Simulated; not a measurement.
# Simulated STM of W(100)-c(2x2)-Se, hollow site, part 3 of 3

Wanted: filled- and empty-state images of W(100)-c(2x2)-Se, hollow site.

Plane-wave DFT, PBEsol, built-in PAW (the session's first sound run).

So far, work function, upper face (eV): step 2 (relaxation) 4.10.

## 3. Images and spectra (continued)

Level of this step: plane-wave DFT, PBEsol, built-in PAW; Tersoff-Hamann images.

Band density in the ca plane at fractional y = 0.000, with atoms of W and Se within 0.2 Å of it.

Ten even steps from '0' (-0.02 Å⁻³) to '9' (0.29 Å⁻³), each cell a mean:
```
36779521112222100145563110000000000000000000
35778521112222101245553110000000000000000000
23344321111111111233321110000000000000000000
11222222221111122222111111100000000000000000
11111233321111233321001111210000000000000000
11111122320011232321001001210000000000000000
11111132321111332321001001210000000000000000
11112232321111233321101111110000000000000000
12223321111111111222211111000000000000000000
24566421111111111234432110000000000000000000
36889521112222101145563110000000000000000000
35667521112122100145443110000000000000000000
```
Columns run along c (16.0 Å, from fractional 0.29 to 0.93 of the cell), rows up along a (4.5 Å). Atoms in or near the plane, at fractional coordinates: W at (0.34, 0.00), W at (0.40, 0.50), W at (0.46, 0.00), W at (0.52, 0.50), W at (0.58, 0.00), Se at (0.64, 0.50).

By hand: a state at energy E under a flat barrier decays with κ = 0.512 √(barrier in eV) Å⁻¹. For the window at +0.1 V the mean barrier is 4.07 − (+0.05) = 4.02 eV, so κ = 1.03 Å⁻¹ for states at the zone centre; the fit gives 1.23 Å⁻¹. It is larger, as for states with momentum along the surface, which decay faster.

Over the biases and setpoints the corrugation runs from 0.56 to 1.7 Å.

## 4. The same run with other settings

A run with a changed input: it repeats the earlier run that gave the images with kpoints.mp_grid.grid from [14, 14, 1] to [4, 4, 1]; its output block differs too.

File input.yaml:

```yaml
crystal:
  lattice:
    - [4.4689148571, 0.0, 0.0]
    - [0.0, 4.4689148571, 0.0]
    - [0.0, 0.0, 25.1304408303]
  atoms:
    - { symbol: W, position: [0.0, 0.0, 0.3382352127] }
    - { symbol: W, position: [0.5, 0.5, 0.3382352127] }
    - { symbol: W, position: [0.0, 0.5, 0.4011071699] }
    - { symbol: W, position: [0.5, 0.0, 0.4011071699] }
    - { symbol: W, position: [0.0, 0.0, 0.4626725707] }
    - { symbol: W, position: [0.5, 0.5, 0.4626725707] }
    - { symbol: W, position: [0.0, 0.5, 0.5266238441] }
    - { symbol: W, position: [0.5, 0.0, 0.5245866246] }
    - { symbol: W, position: [0.0, 0.0, 0.5846534089] }
    - { symbol: W, position: [0.5, 0.5, 0.5846534089] }
    - { symbol: Se, position: [0.5, 0.0, 0.6398790251] }
kpoints:
  mp_grid: { grid: [4, 4, 1] }
hamiltonian:
  xc: pbesol
scf:
  occupations: { method: fermi_dirac, width: 0.05 }
  convergence: { dr2_threshold: 1.0e-09 }
  n_extra_bands: 23
efield:
  axis: 3
  dipole_correction: true
  ramp_position: 0.97
  ramp_width: 0.06
output:
  band_densities: [{ e_range: [-0.5, 0] }, { e_range: [0, 0.5] }]
  write_potential: true
  write_density: true
  volumetric_format: npy
```

Command:

```bash
dft run input.yaml --threads 4 --pin off --max-ram 6144MiB --backend cpu --events-out ev --progress --plain --runs-dir out
```

Numbers of over 12 decimals in the logs are rounded to 6 here.

Output:

```text
[...]
Crystal: 11 atoms, lattice volume = 501.885 Å³
Basis set: ecut = 420 eV, 9915 PW (Γ)
Bands: 101, of which v1, the nominal top of the filled ones, is band 78 counted from 1 (77 counted from 0)
Symmetry: 8 space group operations
[...]
k-points: 6 of 16
[...]
SCF iter   1: F=—  HF=-107982.407804 eV  |F-HF|=—  |Δ(HF+E_count)|=         —  Δρ=6.66e-3  dr2=6.71e-1  ethr=1.77e-3  p=0.046 e·Å  D=1.64e-2 V/Å  ΔV_dip=-0.41 eV  dr2_dipole=2.91e-3  V_vac-E_F(+/−)=4.08/4.49 eV  ⟨swp⟩=9.2  Hψ=2798  notcnv=0  defer=19
[...]
SCF iter  11: F=-107982.344963 eV  HF=-107982.344963 eV  |F-HF|=3.35e-10  |Δ(HF+E_count)|=   2.79e-9  Δρ=1.65e-7  dr2=2.73e-10  ethr=1.00e-12  p=0.044 e·Å  D=1.58e-2 V/Å  ΔV_dip=-0.40 eV  dr2_dipole=9.14e-11  V_vac-E_F(+/−)=4.08/4.47 eV  ⟨swp⟩=14.0  Hψ=2150  notcnv=0
SCF 1 converged in 11 iterations: F = -107982.344963 eV  dr2 = 2.73e-10
[...]
SCF converged after 11 iterations
Free energy (F): -107982.344963 eV
[...]
Internal energy: -107982.259576 eV  (E = F + TS)
E sigma→0 (E₀):  -107982.302270 eV
Entropy (-TS):   -0.085387 eV (-7.762 meV/atom)
Fermi energy:    4.854906 eV
Dipole field:    D = 0.015830 V/Å  (p = 0.043907 e·Å, saw-weighted, corrected)
Work function:   Φ+ = 4.0766 eV   Φ− = 4.4744 eV
[...]
--- Band table (eV; the first three rows and the last of 6) ---
  k-point 0: bands = [... 74 lower, 4.4954, 4.6652, 4.8937, 4.9116, 4.9116, 5.4066, 6.1550, 6.4363, ... 19 higher]
  k-point 1: bands = [... 74 lower, 4.1595, 4.5056, 4.7600, 5.1604, 5.4840, 5.5616, 5.6609, 5.6852, ... 19 higher]
  k-point 2: bands = [... 74 lower, 4.0586, 4.4623, 4.5380, 4.7155, 4.7212, 4.7283, 5.1396, 5.7797, ... 19 higher]
  k-point 5: bands = [... 74 lower, 4.2815, 4.5648, 4.6710, 4.8481, 4.8481, 4.8647, 5.6842, 5.7376, ... 19 higher]
--- Band densities, each state counted as filled ---
  window                                       electrons  max residual (eV)  cut levels
  e_range: [-0.5, 0]                            5.500000             4.2e-6           0
  e_range: [0, 0.5]                             3.250000             2.7e-5           0
```

Elapsed: 10 s, on 4 threads of Intel Xeon Platinum 8259CL at 2.50GHz (Skylake/Cascade Lake), shared host; peak memory 1.3 GiB.

```
                                    quantity  this run  earlier run  difference
              work function, upper face (eV)     4.077        4.071      0.0054
              work function, lower face (eV)     4.474        4.420       0.054
               dipole along the normal (e·Å)   0.04391      0.03852      0.0054
              decay constant at -0.5 V (Å⁻¹)     1.283        1.257       0.026
corrugation at -0.5 V, setpoint from 3 Å (Å)     1.324        1.216        0.11
              decay constant at +0.5 V (Å⁻¹)     1.166        1.135       0.031
corrugation at +0.5 V, setpoint from 3 Å (Å)     1.683        1.707      -0.024
```

What moves beyond 0.01 in its unit (for the dipole 0.5 % and 5e-5 e·Å, for corrugations under 0.1 Å a tenth of their size): dipole along the normal (+0.00538 e·Å), corrugation at -0.5 V, setpoint from 3 Å (+0.109 Å), work function, lower face (+0.0542 eV), decay constant at +0.5 V (+0.0308 Å⁻¹) and decay constant at -0.5 V (+0.026 Å⁻¹), among others.

The change shows in the results, which are not taken further.

## 5. Summary of results

```yaml
work_function: 4.07 eV
filled_states_sample_bias_minus_0p1_v_setpoint_the_mean_density_at_3_a: corrugation 1.5 Å, highest over Se
filled_states_sample_bias_minus_0p1_v_setpoint_the_mean_density_at_5_a: corrugation 0.88 Å, highest over Se
filled_states_sample_bias_minus_0p5_v_setpoint_the_mean_density_at_3_a: corrugation 1.2 Å, highest over Se
filled_states_sample_bias_minus_0p5_v_setpoint_the_mean_density_at_5_a: corrugation 0.78 Å, highest over Se
filled_states_sample_bias_minus_1_v_setpoint_the_mean_density_at_3_a: corrugation 1.1 Å, highest over Se
filled_states_sample_bias_minus_1_v_setpoint_the_mean_density_at_5_a: corrugation 0.77 Å, highest over Se
empty_states_sample_bias_plus_0p1_v_setpoint_the_mean_density_at_3_a: corrugation 1.7 Å, highest over Se
empty_states_sample_bias_plus_0p1_v_setpoint_the_mean_density_at_5_a: corrugation 0.80 Å, highest over Se
empty_states_sample_bias_plus_0p5_v_setpoint_the_mean_density_at_3_a: corrugation 1.7 Å, highest over Se
empty_states_sample_bias_plus_0p5_v_setpoint_the_mean_density_at_5_a: corrugation 0.59 Å, highest over Se
empty_states_sample_bias_plus_1_v_setpoint_the_mean_density_at_3_a: corrugation 1.7 Å, highest over Se
empty_states_sample_bias_plus_1_v_setpoint_the_mean_density_at_5_a: corrugation 0.56 Å, highest over Se
```

The bright spots lie over Se in the filled states and over Se in the empty states, with corrugations from 0.56 to 1.7 Å. Between 3 and 5 Å the density falls as exp(−2κz) with κ from 1.08 to 1.27 Å⁻¹, so the current drops by a factor of 8.7 to 13 per ångström. Windows of 0.1 eV or less hold few states of the mesh, so their images are sensitive to sampling. The Tersoff-Hamann model takes an s-wave tip and leaves out forces between tip and sample. The in-plane cell was held at the value typed in, not relaxed. Spin-orbit coupling is left out, which matters for the bands of elements this heavy.

[Logs are printed without paths, hosts, clocks, repeated set-up lines and the standing remarks that a program may print on its own settings, such as how far it seeks lower states.]

[Hosts, paths, dates, database ids (printed as entryN), source tags and the programs' standing remarks are cut or masked in the printed files.]
